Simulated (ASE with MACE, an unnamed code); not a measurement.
# Amorphous Ag15.0Ge21.2Se63.7 (113 atoms), the geometry as built

Geometry: the geometry as built. Computed with the unnamed code: Kohn-Sham DFT, PBE, PAW (set soft_2, large core), plane waves; cutoff 420 eV, Γ point, fermi-dirac smearing of 0.05 eV; density 5.03 g/cm³.

Cell vectors (Å):

```
14.515 0.000 0.000
0.000 14.515 0.000
0.000 0.000 14.515
```

Positions in Å, forces in eV/Å, q the Löwdin charge in e:

```csv
atom,x,y,z,q,fx,fy,fz
Ag1,7.844,13.976,12.361,0.54,-0.034,-0.349,-0.139
Ag2,12.303,9.455,10.056,0.52,0.215,-0.367,-0.284
Ag3,9.081,7.593,9.074,0.55,0.118,-0.172,0.004
Ag4,2.917,6.805,8.678,0.50,-0.310,-0.009,0.271
Ag5,14.423,6.011,7.592,0.49,0.607,0.034,-0.474
Ag6,5.467,5.731,8.872,0.46,0.130,-0.020,0.585
Ag7,1.081,2.558,7.257,0.55,0.506,-0.021,0.571
Ag8,9.755,6.017,1.426,0.53,0.200,0.055,0.029
Ag9,7.454,12.283,7.931,0.52,0.420,0.099,0.114
Ag10,2.117,12.699,5.814,0.54,0.407,0.016,0.155
Ag11,4.373,7.133,5.789,0.53,0.829,0.356,-0.277
Ag12,5.569,3.651,4.674,0.54,-0.174,0.195,0.056
Ag13,4.069,1.419,3.217,0.52,-0.115,-0.170,0.020
Ag14,8.549,2.949,9.071,0.50,0.093,0.107,-0.052
Ag15,9.060,11.660,5.325,0.54,-0.172,0.129,0.050
Ag16,6.761,1.998,12.125,0.49,-0.189,0.204,0.034
Ag17,8.023,8.231,1.293,0.55,-0.620,0.122,-0.368
Ge18,8.865,12.698,1.517,0.19,0.167,-0.666,0.448
Ge19,3.246,1.787,9.943,0.42,-0.414,0.435,0.196
Ge20,10.988,3.041,13.542,0.51,-0.537,-1.046,0.036
Ge21,2.606,10.072,6.048,0.14,0.215,0.471,-0.373
Ge22,7.813,14.261,4.287,0.31,0.280,0.379,-0.561
Ge23,2.992,5.505,2.569,0.42,0.353,-0.075,-0.027
Ge24,6.230,9.068,7.660,0.43,-0.609,0.577,0.000
Ge25,14.302,3.859,10.533,0.39,0.359,1.198,-0.859
Ge26,7.249,1.049,6.323,0.35,-1.182,-0.836,0.509
Ge27,13.741,3.959,0.557,0.26,0.139,-0.177,0.402
Ge28,5.550,11.021,10.913,0.45,-1.330,-0.180,0.368
Ge29,14.159,0.746,9.755,0.47,1.042,1.422,0.168
Ge30,5.848,5.771,0.552,0.20,0.380,0.043,-0.109
Ge31,10.763,3.076,2.154,0.37,-0.647,0.972,0.640
Ge32,1.168,13.591,0.888,0.18,-0.651,-0.300,0.093
Ge33,2.716,11.509,13.508,0.45,-0.376,-0.164,-0.144
Ge34,6.647,0.163,10.118,0.05,-0.320,0.210,-0.056
Ge35,3.159,2.208,13.826,0.50,0.658,-0.130,0.159
Ge36,10.281,10.581,12.435,0.42,-0.366,-0.754,0.662
Ge37,2.097,9.045,2.783,0.41,-0.139,-0.793,-0.665
Ge38,11.472,14.024,12.005,0.43,-0.360,0.360,-0.770
Ge39,7.080,4.535,11.580,0.09,0.597,0.345,0.336
Ge40,6.375,0.603,1.313,0.17,-1.289,0.088,0.339
Ge41,5.867,7.885,12.407,0.22,0.325,0.101,0.429
Se42,10.390,8.389,11.479,-0.33,0.259,0.640,0.152
Se43,8.457,0.404,8.350,-0.27,0.182,-0.581,0.347
Se44,11.475,9.651,2.151,0.05,-0.056,0.160,1.186
Se45,3.786,9.273,8.146,-0.29,0.417,-0.247,0.330
Se46,9.802,12.458,11.032,-0.20,0.008,0.305,-0.064
Se47,0.579,10.730,3.678,-0.04,0.000,-0.108,-0.585
Se48,4.645,11.923,0.489,-0.04,-1.029,0.117,0.620
Se49,9.651,2.900,4.491,-0.02,-0.760,-0.185,-0.738
Se50,7.812,6.382,13.311,-0.22,-0.228,-0.147,-0.427
Se51,13.471,9.412,5.023,0.09,-0.336,0.016,-1.025
Se52,2.228,5.930,6.261,-0.27,-0.994,0.381,0.517
Se53,3.373,9.988,11.756,-0.19,0.556,0.162,-0.673
Se54,11.571,3.516,5.758,0.31,0.194,0.672,0.034
Se55,10.195,1.655,11.660,-0.21,0.461,-0.085,0.105
Se56,0.094,2.046,11.903,-0.23,-0.053,-1.603,0.880
Se57,10.376,11.367,7.635,-0.29,-0.437,0.607,-0.327
Se58,0.682,10.416,14.329,-0.08,0.878,-0.125,-0.260
Se59,12.007,6.218,8.128,-0.24,-0.242,-0.313,-0.399
Se60,3.075,3.777,6.056,0.01,0.148,-0.434,-0.733
Se61,13.143,2.767,8.690,-0.20,-0.351,-0.370,-0.097
Se62,2.216,8.512,0.260,-0.04,-0.627,1.105,0.678
Se63,0.335,9.745,9.385,-0.12,-0.308,-0.189,0.402
Se64,5.367,2.130,8.890,-0.16,0.249,0.186,0.668
Se65,14.501,12.360,7.303,-0.25,-0.081,0.163,-0.122
Se66,12.071,11.052,14.069,0.00,0.283,-0.106,-0.937
Se67,7.083,9.530,9.965,-0.20,0.513,-0.528,-0.380
Se68,1.416,13.466,12.801,-0.13,0.083,-0.516,0.898
Se69,1.057,7.681,10.513,0.05,0.301,0.661,-0.025
Se70,1.935,1.460,1.159,-0.25,0.005,-0.337,0.371
Se71,6.324,10.903,6.118,-0.39,0.301,-0.413,-0.380
Se72,7.149,2.072,3.279,-0.29,0.116,-0.497,-0.731
Se73,6.947,6.842,7.201,-0.36,-0.088,0.231,-0.584
Se74,13.570,6.394,10.457,-0.01,0.028,-0.289,0.735
Se75,13.380,12.687,5.215,0.16,-0.125,0.205,0.388
Se76,1.865,4.133,13.464,-0.05,-0.190,0.674,-0.599
Se77,5.372,5.777,3.181,-0.27,-0.887,0.024,0.615
Se78,0.291,8.859,6.775,0.05,0.502,-0.675,0.669
Se79,12.239,1.711,0.842,-0.09,0.351,-0.231,-0.685
Se80,4.853,5.685,11.417,-0.30,-0.096,0.100,-0.472
Se81,8.348,10.339,14.055,-0.13,-0.120,-0.470,-0.483
Se82,5.260,8.227,0.577,-0.25,0.437,-0.392,-0.257
Se83,8.475,0.252,0.221,-0.27,0.653,0.339,-0.402
Se84,6.572,12.777,2.889,-0.10,0.620,-0.444,-0.240
Se85,2.186,4.003,9.650,-0.30,-0.070,-0.024,-0.155
Se86,10.696,8.455,0.375,-0.10,-0.371,-0.441,-0.023
Se87,4.312,13.627,4.737,-0.27,-0.404,0.388,-0.129
Se88,13.614,3.636,4.276,0.04,0.227,-0.256,-0.486
Se89,1.039,6.738,3.121,-0.19,0.218,0.551,0.378
Se90,0.348,14.339,4.254,0.03,-0.182,-0.275,-0.366
Se91,2.944,12.423,2.369,-0.16,-0.184,-0.354,-0.784
Se92,9.030,3.620,0.326,-0.18,0.525,0.261,0.820
Se93,12.018,13.397,14.190,-0.03,-0.062,0.364,0.763
Se94,12.414,4.736,13.050,-0.17,0.324,0.946,-0.346
Se95,9.019,5.184,10.190,-0.46,-0.254,-0.151,0.071
Se96,11.025,5.836,5.939,0.03,-0.234,0.040,0.246
Se97,6.376,11.689,13.053,-0.08,0.853,0.527,-0.069
Se98,8.693,7.350,3.610,-0.25,-0.048,0.092,0.144
Se99,4.135,9.239,4.027,-0.22,-0.070,-0.098,0.439
Se100,10.786,9.086,7.729,-0.21,0.177,-0.189,0.083
Se101,4.668,0.806,6.430,-0.13,0.623,-0.349,0.284
Se102,10.056,13.733,3.648,-0.27,-0.243,-0.074,0.473
Se103,7.382,3.325,6.578,-0.33,0.530,0.995,-0.071
Se104,1.878,0.141,8.799,-0.20,-0.465,0.157,-0.277
Se105,9.866,9.337,4.173,0.00,0.349,-0.486,-0.596
Se106,3.574,0.649,12.057,-0.09,0.443,-0.077,-0.368
Se107,5.048,12.782,9.418,-0.21,0.184,0.653,-0.232
Se108,5.397,2.777,14.342,-0.30,0.434,0.243,0.237
Se109,3.219,5.803,0.035,0.08,-0.006,-0.170,0.045
Se110,14.015,1.584,5.575,-0.04,-0.237,-0.086,0.436
Se111,12.247,5.126,2.373,-0.20,-0.746,0.098,-0.072
Se112,13.292,13.312,10.514,-0.12,-0.643,-0.996,-0.099
Se113,2.091,3.451,3.643,-0.09,0.588,-0.441,0.166
```

The quench rate of the machine-learned run, up to about 444 K/ps, is many orders above laboratory rates. The electron count is odd and the run has no spin polarisation, so levels at the top are partly filled by construction. Only the Γ point is sampled, in a cell whose shortest periodic width is 15 Å, which is coarse for a cell with partly filled levels. The Löwdin charges lack the electrons that the projection spills, 0.055 e an atom on average.

The r.m.s. force component is 0.465 eV/Å; the longest force, 1.83 eV/Å, acts on Se56.

Measured cost: 2.2 min on 4 threads of Arm Neoverse V2, shared host (unnamed code, SCF and DOS, PBE, Ag17Ge24Se72, 113 atoms, k-mesh 1×1×1, cutoff 420 eV).

[Logs are printed without paths, hosts, clocks, repeated set-up lines and the standing remarks that a program may print on its own settings, such as how far it seeks lower states.]

[Hosts, paths, dates, database ids (printed as entryN), source tags and the programs' standing remarks are cut or masked in the printed files.]
